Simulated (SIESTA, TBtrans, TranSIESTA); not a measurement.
# K chain with CO on top of one atom (relaxed at zero bias, lead layers held): electron transport, part 3 of 4

How does K chain with CO on top of one atom (relaxed at zero bias, lead layers held) carry current as the voltage rises? The current runs along the third cell vector; the first and last atoms are layers of the leads.

SIESTA 5.4.2, TranSIESTA 5.4.2 and TBtrans 5.4.2; LDA, numerical atomic orbitals (DZP), PseudoDojo norm-conserving files converted to PSML; Green functions with half-infinite leads (the session's first sound run).

So far, conductance (G₀): step 5 (T(E) at 0 V, case first run) 0.351. Also open channels of the lead: step 5 1.000.

### Step 6. Self-consistent junction under bias, bias -0.3 V

This step: LDA, numerical atomic orbitals (DZP), PseudoDojo norm-conserving files converted to PSML; open system by non-equilibrium Green functions (TranSIESTA 5.4.2).

The lower lead's level is set to -0.15 eV and the upper one's to +0.15 eV. The run starts from the density of the voltage before, since a large jump in bias often fails to converge.

Contents of DEV.fdf:

```
SystemLabel DEV
NumberOfAtoms 11
NumberOfSpecies 3
%block ChemicalSpeciesLabel
  1 19 K
  2 6 C
  3 8 O
%endblock ChemicalSpeciesLabel
LatticeConstant 1.0 Ang
%block LatticeVectors
  9.000000 0.000000 0.000000
  0.000000 9.000000 0.000000
  0.000000 0.000000 36.900000
%endblock LatticeVectors
AtomicCoordinatesFormat Ang
%block AtomicCoordinatesAndAtomicSpecies
  4.500000 4.500000 2.050000 1
  4.500000 4.500000 6.150000 1
  4.503175 4.500000 10.253972 1
  4.521273 4.500000 14.356831 1
  4.205860 4.499999 18.449998 1
  7.061639 4.500000 18.449997 2
  8.216830 4.500001 18.449999 3
  4.521274 4.500000 22.543153 1
  4.503175 4.500000 26.646026 1
  4.500000 4.500000 30.750000 1
  4.500000 4.500000 34.850000 1
%endblock AtomicCoordinatesAndAtomicSpecies
XC.Functional LDA
XC.Authors PW92
PAO.BasisSize DZP
PAO.EnergyShift 0.01 Ry
PAO.SplitNorm 0.15
Mesh.Cutoff 300 Ry
ElectronicTemperature 300 K
Spin non-polarized
MaxSCFIterations 120
SCF.MustConverge true
SCF.DM.Tolerance 0.002
SCF.H.Tolerance 0.03 eV
TS.SCF.DM.Tolerance 0.0001
TS.SCF.H.Tolerance 3.675e-04 Ry
SCF.Mixer.Method Pulay
SCF.Mixer.Weight 0.1
SCF.Mixer.History 4
WriteMullikenPop 1
%block kgrid.MonkhorstPack
  1 0 0 0.0
  0 1 0 0.0
  0 0 5 0.0
%endblock kgrid.MonkhorstPack
%block TS.Elecs
  Left
  Right
%endblock TS.Elecs
%block TS.Elec.Left
  HS ELEC.TSHS
  DM-init bulk
  chemical-potential Left
  semi-inf-direction -A3
  electrode-position 1
  bulk true
  Eta 0.0001 eV
  Out-of-core true
  tbt.Out-of-core false
%endblock TS.Elec.Left
%block TS.Elec.Right
  HS ELEC.TSHS
  DM-init bulk
  chemical-potential Right
  semi-inf-direction +A3
  electrode-position end -1
  bulk true
  Eta 0.0001 eV
  Out-of-core true
  tbt.Out-of-core false
%endblock TS.Elec.Right
%block TS.ChemPots
  Left
  Right
%endblock TS.ChemPots
%block TS.ChemPot.Left
  mu V/2
  contour.eq
    begin
      C-Left
      T-Left
    end
%endblock TS.ChemPot.Left
%block TS.Contour.C-Left
  part circle
  from -60.0 eV + V/2 to -10 kT + V/2
  points 40
  method g-legendre
%endblock TS.Contour.C-Left
%block TS.Contour.T-Left
  part tail
  from prev to inf
  points 10
  method g-fermi
%endblock TS.Contour.T-Left
%block TS.ChemPot.Right
  mu -V/2
  contour.eq
    begin
      C-Right
      T-Right
    end
%endblock TS.ChemPot.Right
%block TS.Contour.C-Right
  part circle
  from -60.0 eV - V/2 to -10 kT - V/2
  points 40
  method g-legendre
%endblock TS.Contour.C-Right
%block TS.Contour.T-Right
  part tail
  from prev to inf
  points 10
  method g-fermi
%endblock TS.Contour.T-Right
TS.Elecs.Neglect.Principal true
TS.Contours.Eq.Pole 2.5 eV
%block TS.Contours.nEq
  neq
%endblock TS.Contours.nEq
%block TS.Contour.nEq.neq
  part line
  from -|V|/2 - 5 kT to |V|/2 + 5 kT
  delta 0.02 eV
  method mid-rule
%endblock TS.Contour.nEq.neq
SaveElectrostaticPotential true
DM.UseSaveDM true
SolutionMethod transiesta
TS.Voltage -0.3 eV
TS.SCF.dQ.Converge false
TS.Contours.nEq.Eta 0.005 eV
```

Started as:

```bash
$ OMP_NUM_THREADS=1 mpirun -n 4 siesta DEV.fdf > main.scf-0.3.out
```

The program printed:

```text
[set-up: chosen lines alone; mixer, timer, moment and ruler lines and repeats of a warning are left out throughout]
                           *  WELCOME TO SIESTA  *
reinit: Reading from file DEV.fdf
reinit: System Label: DEV
Semicore shell(s) with  8 electrons included in the valence for K
# WARNING: This information might be incomplete!
siesta: System type = bulk
initatomlists: Number of atoms, orbitals, and projectors:     11   107   183
redata: Spin configuration                          = none
redata: Mesh Cutoff                                 =   300.0000 Ry
redata: Max. number of SCF Iter                     =      120
Total number of electrons:    91.000000
siesta: k-grid: Number of k-points = 3
ts: Voltage                                         =   -0.3000 Volts
ts: Electronic temperature                          =  300.000000 K
ts: Solution method                                 =    BTD
ts:           >> Electrodes <<
ts: >> Left
ts:   Semi-infinite direction for electrode         = negative wrt. E3
ts:   Chemical shift                                =   -0.150000 eV
ts:   Electronic temperature                        =  300.000000 K
ts:   Bulk H, S in electrode region                 =    T
ts: >> Right
ts:   Semi-infinite direction for electrode         = positive wrt. E3
ts:   Chemical shift                                =    0.150000 eV
ts:   Electronic temperature                        =  300.000000 K
ts:   Bulk H, S in electrode region                 =    T
ts:            >> Residual contour <<
ts:    Number of poles                              =   16
ts:    Number of poles                              =   16
ts:          >> Equilibrium contour <<
ts:         >> non-Equilibrium contour <<
 Left principal cell is perfect!
 Right principal cell is perfect!
Attempting to read DM, EDM from TSDE file... Succeeded...
                     *  WELCOME TO TRANSIESTA  *
InitMesh: MESH = 96 x 96 x 400 = 3686400
InitMesh: Mesh cutoff (required, used) =   300.000   314.456 Ry
[...]
transiesta: Charge distribution, target =     91.00000
Total charge                  [Q]  :     91.00312
Device                        [D]  :     54.71050
Left                          [E1] :    17.73490
Left                 / device [C1] :     0.27886
Right                         [E2] :    17.73490
Right                / device [C2] :     0.27885
Other                         [O]  :      0.26510
Excess charge                [dQ]  :  3.12059E-03
ts-q:         D        E1        C1        E2        C2         dQ
ts-q:    54.728    17.735     0.235    17.735     0.309  0.685E-02
[...]
iscf     Eharris(eV)        E_KS(eV)     FreeEng(eV)     dDmax    Ef(eV) dHmax(eV)
ts-scf:    1    -9504.234690    -9504.616598    -9504.616598  0.072851 -2.461512  1.125794
ts-q:    54.694    17.735     0.287    17.735     0.262 -0.220E-01
ts-scf:    2    -9504.301249    -9504.634569    -9504.634569  0.122110 -2.461512  1.160568
ts-q:    54.720    17.735     0.267    17.735     0.285  0.668E-02
ts-scf:    3    -9504.852882    -9504.788193    -9504.788193  0.059940 -2.461512  0.128566
ts-q:    54.700    17.735     0.268    17.735     0.281 -0.161E-01
ts-scf:    4    -9504.680887    -9504.736919    -9504.736919  0.011852 -2.461512  0.125726
ts-q:    54.719    17.735     0.269    17.735     0.282  0.515E-02
ts-scf:    5    -9504.849740    -9504.792933    -9504.792933  0.003189 -2.461512  0.049742
ts-q:    54.715    17.735     0.270    17.735     0.281  0.430E-03
ts-scf:    6    -9504.774643    -9504.784042    -9504.784042  0.001794 -2.461512  0.025974
ts-q:    54.714    17.735     0.271    17.735     0.280  0.784E-03
ts-scf:    7    -9504.795536    -9504.789728    -9504.789728  0.001544 -2.461512  0.020247
ts-q:    54.714    17.735     0.272    17.735     0.280  0.474E-03
ts-scf:    8    -9504.792824    -9504.791335    -9504.791335  0.000924 -2.461512  0.011471
ts-q:    54.714    17.735     0.272    17.735     0.280  0.104E-02
ts-scf:    9    -9504.795157    -9504.793197    -9504.793197  0.000448 -2.461512  0.007604
ts-q:    54.715    17.735     0.272    17.735     0.280  0.200E-02
ts-scf:   10    -9504.795593    -9504.794381    -9504.794381  0.000674 -2.461512  0.003822
ts-q:    54.714    17.735     0.272    17.735     0.280  0.129E-02
ts-scf:   11    -9504.791822    -9504.793119    -9504.793119  0.000264 -2.461512  0.002825
ts-q:    54.714    17.735     0.272    17.735     0.280  0.144E-02
ts-scf:   12    -9504.792765    -9504.792941    -9504.792941  0.000121 -2.461512  0.001383
ts-q:    54.714    17.735     0.272    17.735     0.280  0.133E-02
ts-scf:   13    -9504.791611    -9504.792285    -9504.792285  0.000076 -2.461512  0.000823
SCF Convergence by DM+H criterion
max |DM_out - DM_in|         :     0.0000756119
max |H_out - H_in|      (eV) :     0.0008230632
     Q(TS) - Q(dev)          :     0.0013278760
SCF cycle converged after 13 iterations
[...]
siesta: E_KS(eV) =            -7925.0595
[...]
Max    0.099402    constrained
[...]
Max    0.099402    constrained
[...]
transiesta: Charge distribution, target =     91.00000
Total charge                  [Q]  :     91.00133
Device                        [D]  :     54.71424
Left                          [E1] :    17.73490
Left                 / device [C1] :     0.27192
Right                         [E2] :    17.73490
Right                / device [C2] :     0.28027
Other                         [O]  :      0.26510
Excess charge                [dQ]  :  1.32788E-03
[...]
siesta: Final energy (eV):
siesta:  Band Struct. =   -1781.170700
siesta:       Kinetic =    2906.373495
siesta:       Hartree =    4815.561513
siesta:         Edftu =       0.000000
siesta:       Eso     =       0.000000
siesta:    Ext. field =       0.000000
siesta:         Exch. =   -1495.206714
siesta:         Corr. =    -176.142143
siesta:     Bulk bias =       0.000000
siesta:   Exch.-corr. =   -1671.348857
siesta:  Ion-electron =  -12717.399578
siesta:       Ion-ion =   -1258.246054
siesta:       Ekinion =       0.000000
siesta: D3 dispersion =       0.000000
siesta:         Total =   -7925.059481
ts:         E-dN  =      -0.098679
ts:     Band Stru =   -1054.645408
ts:       Kinetic =    1791.634651
ts:      Ion-elec =  -13182.393537
ts:         Total =   -9504.792285
siesta:         Fermi =      -2.461512
siesta: Atomic forces (eV/Ang):
siesta:      1    0.000007   -0.000000    0.037005
siesta:      2   -0.000551   -0.000000   -0.074174
siesta:      3    0.001783    0.000000    0.053081
siesta:      4    0.013401    0.000000   -0.023605
siesta:      5   -0.003513    0.000000    0.050573
siesta:      6   -0.083449   -0.000000   -0.099402
siesta:      7    0.056810   -0.000000    0.073879
siesta:      8    0.015318    0.000000   -0.027950
siesta:      9    0.001077    0.000000    0.030491
siesta:     10   -0.000457   -0.000000   -0.016578
siesta:     11    0.000005   -0.000000    0.016731
siesta: ----------------------------------------
siesta:    Tot    0.000431   -0.000000    0.020052
[...]
WARNING: BASIS_ENTHALPY and BASIS_HARRIS_ENTHALPY files are deprecated. They will be removed in future releases.
[...]
Mulliken Atomic Populations:
Atom #   charge [q] valence [e]  Species
     1    -0.000084    9.000084  K
     2    -0.003324    9.003324  K
     3     0.012846    8.987154  K
     4    -0.068850    9.068850  K
     5     0.141676    8.858324  K
     6    -0.264209    4.264209  C
     7     0.261724    5.738276  O
     8    -0.087827    9.087827  K
     9     0.014305    8.985695  K
    10    -0.007467    9.007467  K
    11    -0.000119    9.000119  K
--------------------
 Total    -0.001328
dhscf: Vacuum level (max, mean) =    0.084657   -0.081660 eV
[...]
Job completed
Job completed
```

Wall time 9.7 s (4 MPI ranks of Arm Neoverse V2, shared host); peak memory 1.2 GiB.

This step gave:

- excess charge of the open region: 0.00133 e

Electrostatic, mean over the points within 1.5 Å of the atoms' projections. Table of potential energy less that at 0 V, bias -0.3 V by z:

z (Å), potential energy less that at 0 V, bias -0.3 V (eV) and a bar from the least value:
```
        0     -0.150 
        1     -0.150 #
        2     -0.149 #
        3     -0.149 #
        4     -0.149 #
        5     -0.150 #
        6     -0.152 
        7     -0.155 
        8     -0.152 
        9     -0.135 ##
       10     -0.106 #####
       11     -0.076 ########
       12     -0.054 ##########
       13     -0.057 ##########
       14     -0.080 #######
       15     -0.112 ####
       16     -0.128 ###
       17     -0.089 #######
       18     -0.003 ###############
       19      0.055 #####################
       20      0.116 ###########################
       21      0.126 ############################
       22      0.098 #########################
       23      0.065 ######################
       24      0.046 ####################
       25      0.056 #####################
       26      0.086 ########################
       27      0.119 ###########################
       28      0.142 #############################
       29      0.151 ##############################
       30      0.150 ##############################
       31      0.148 ##############################
       32      0.148 ##############################
       33      0.148 ##############################
       34      0.149 ##############################
       35      0.150 ##############################
       36      0.150 ##############################
```

The open region is not held to a fixed charge; it ends 0.0013 electron over neutrality, which is small.

### Step 7. Transmission and current under bias, bias -0.3 V

This step: LDA, numerical atomic orbitals (DZP), PseudoDojo norm-conserving files converted to PSML; open system by non-equilibrium Green functions (TBtrans 5.4.2).

The transmission is formed anew from the Hamiltonian under bias, and the current is its integral weighted by the difference of the leads' Fermi functions.

Contents of TBT.fdf:

```
TS.Voltage -0.3 eV
%block TBT.k
  1 0 0 0.0
  0 1 0 0.0
  0 0 1 0.0
%endblock TBT.k
%block TBT.Contour.line
  from -2.0125 eV to 2.0125 eV
  delta 0.025 eV
  method mid-rule
%endblock TBT.Contour.line
TBT.T.Bulk true
TBT.DOS.Gf true
TBT.T.Eig 3
TBT.Elecs.Eta 0.0001 eV
TBT.DOS.A true
TBT.Current.Orb true
%include DEV.fdf
```

Started as:

```bash
$ OMP_NUM_THREADS=1 mpirun -n 4 tbtrans TBT.fdf > main.tbt-0.3.out
```

The program printed:

```text
[set-up: chosen lines alone; mixer, timer, moment and ruler lines and repeats of a warning are left out throughout]
                           *  WELCOME TO TBtrans  *
reinit: Reading from file TBT.fdf
reinit: System Label: DEV
tbt: Number of transport k-points = 1
tbt: Electronic temperature (reference)             =  300.0000 K
tbt: Voltage                                        =   -0.3000 Volts
tbt:           >> Electrodes <<
tbt: >> Left
tbt:   Chemical shift                               =   -0.150000 eV
tbt:   Electronic temperature                       =  300.000000 K
tbt:   Electrode self-energy imaginary Eta          =  0.1000E-03 eV
tbt: >> Right
tbt:   Chemical shift                               =    0.150000 eV
tbt:   Electronic temperature                       =  300.000000 K
tbt:   Electrode self-energy imaginary Eta          =  0.1000E-03 eV
ts:              >> TBtrans contour <<
 Left principal cell is perfect!
 Right principal cell is perfect!
Region (7): [A]-device
  [ 3 -- 9 ]
  [ 1 -- 2 ]
  [ 3 -- 4 ]
  [ 10 -- 11 ]
  [ 8 -- 9 ]
Region (3): [TRI] device region
tbt: [memory] sum of electrode and sparse: 284.738 kB
tbt: Estimated file size of DEV.TBT.nc: 2.834 MB
[...]
Currents (ensure entire Fermi function window):
Left -> Right, V [V] / I [A]: -.300000     V / -.431314E-05 A
Left -> Right, V [V] / P [W]: -.300000     V / -.588384E-06 W
```

Run time: 0.7 s. Hardware: 4 MPI ranks; peak memory 0.19 GiB.

This step gave:

- transmission at the Fermi level: 0.3924
- current: -8.63e-6 A, both spins

One spin; bias -0.3 V; set to 0 where a lead has no channel. Transmission against energy, zero at the mean Fermi level:

| energy (eV) | transmission |
| --- | --- |
| -2.000 | 0 |
| -1.800 | 0 |
| -1.600 | 0 |
| -1.400 | 0 |
| -1.200 | 0 |
| -1.000 | 0 |
| -0.800 | 0 |
| -0.600 | 0 |
| -0.500 | 0.473 |
| -0.400 | 0.326 |
| -0.200 | 0.412 |
| -0.125 | 0.423 |
| 0.000 | 0.392 |
| 0.200 | 0.207 |
| 0.400 | 0.00941 |
| 0.600 | 0.143 |
| 0.800 | 0.501 |
| 1.000 | 0.703 |
| 1.200 | 0.766 |
| 1.250 | 0.767 |
| 1.400 | 0.720 |
| 1.600 | 0.209 |
| 1.775 | 0.781 |
| 1.800 | 0.625 |
| 2.000 | 1.22 |

The current is -8.63 μA for both spins, so I/V is 0.371 G0. TBtrans prints one spin, half of that. By hand: Landauer's sum over the window from -0.15 to 0.15 eV: T at five even points is 0.421, 0.419, 0.392, 0.340, 0.265, Simpson's rule gives a mean of 0.376, and I ≈ 77.48 µS × 0.376 × -0.3 V = -8.73 μA, with sharp Fermi edges.

### Step 8. Self-consistent junction under bias, bias -0.6 V

This step: LDA, numerical atomic orbitals (DZP), PseudoDojo norm-conserving files converted to PSML; open system by non-equilibrium Green functions (TranSIESTA 5.4.2).

The bias moves on to -0.6 V from the last converged density.

Edit DEV.fdf of step 6 so:

```diff
@@ -135,3 +135,3 @@
 SolutionMethod transiesta
-TS.Voltage -0.3 eV
+TS.Voltage -0.6 eV
 TS.SCF.dQ.Converge false
```

Started as:

```bash
$ OMP_NUM_THREADS=1 mpirun -n 4 siesta DEV.fdf > main.scf-0.6.out
```

The program printed:

```text
[...]
initatomlists: Number of atoms, orbitals, and projectors:     11   107   183
siesta: k-grid: Number of k-points = 3
ts: Voltage                                         =   -0.6000 Volts
Attempting to read DM, EDM from TSDE file... Succeeded...
InitMesh: MESH = 96 x 96 x 400 = 3686400
[...]
iscf     Eharris(eV)        E_KS(eV)     FreeEng(eV)     dDmax    Ef(eV) dHmax(eV)
[...]
ts-scf:   10    -9504.668615    -9504.669009    -9504.669009  0.000260 -2.461512  0.003734
ts-q:    54.730    17.735     0.262    17.735     0.265 -0.831E-02
[...]
ts-q:    54.730    17.735     0.262    17.735     0.265 -0.842E-02
ts-scf:   13    -9504.667748    -9504.667787    -9504.667787  0.000041 -2.461512  0.000956
[...]
SCF Convergence by DM+H criterion
max |DM_out - DM_in|         :     0.0000406884
max |H_out - H_in|      (eV) :     0.0009561003
     Q(TS) - Q(dev)          :    -0.0084231451
SCF cycle converged after 13 iterations
Total charge                  [Q]  :     90.99158
Excess charge                [dQ]  : -8.42315E-03
siesta:         Total =   -7924.934983
siesta:         Fermi =      -2.461512
dhscf: Vacuum level (max, mean) =    0.235229   -0.087198 eV
Job completed
```

Run time: 9.4 s. Hardware: 4 MPI ranks; peak memory 1.2 GiB.

Electrostatic, mean over the points within 1.5 Å of the atoms' projections. The potential energy less that at 0 V, bias -0.6 V by z:

z (Å), potential energy less that at 0 V, bias -0.6 V (eV) and a bar from the least value:
```
        0     -0.300 
        1     -0.297 #
        2     -0.295 #
        3     -0.294 #
        4     -0.295 #
        5     -0.297 #
        6     -0.302 
        7     -0.310 
        8     -0.301 
        9     -0.262 ##
       10     -0.206 #####
       11     -0.152 ########
       12     -0.117 ##########
       13     -0.129 #########
       14     -0.176 #######
       15     -0.235 ####
       16     -0.259 ###
       17     -0.165 #######
       18      0.014 ################
       19      0.130 ######################
       20      0.232 ###########################
       21      0.234 ###########################
       22      0.171 ########################
       23      0.103 ####################
       24      0.071 ###################
       25      0.099 ####################
       26      0.161 #######################
       27      0.220 ##########################
       28      0.256 ############################
       29      0.266 ############################
       30      0.270 #############################
       31      0.273 #############################
       32      0.278 #############################
       33      0.284 #############################
       34      0.289 ##############################
       35      0.294 ##############################
       36      0.298 ##############################
```

The open region is not held to a fixed charge; it ends 0.0084 electron under neutrality, which is small.

(Part 3 of 4 ends here.)

[Logs are printed without paths, hosts, clocks, repeated set-up lines and the standing remarks that a program may print on its own settings, such as how far it seeks lower states.]

[Hosts, paths, dates, database ids (printed as entryN), source tags and the programs' standing remarks are cut or masked in the printed files.]

[The hand estimate by Mott's formula is printed only where it lies within 25 % of the full integral.]
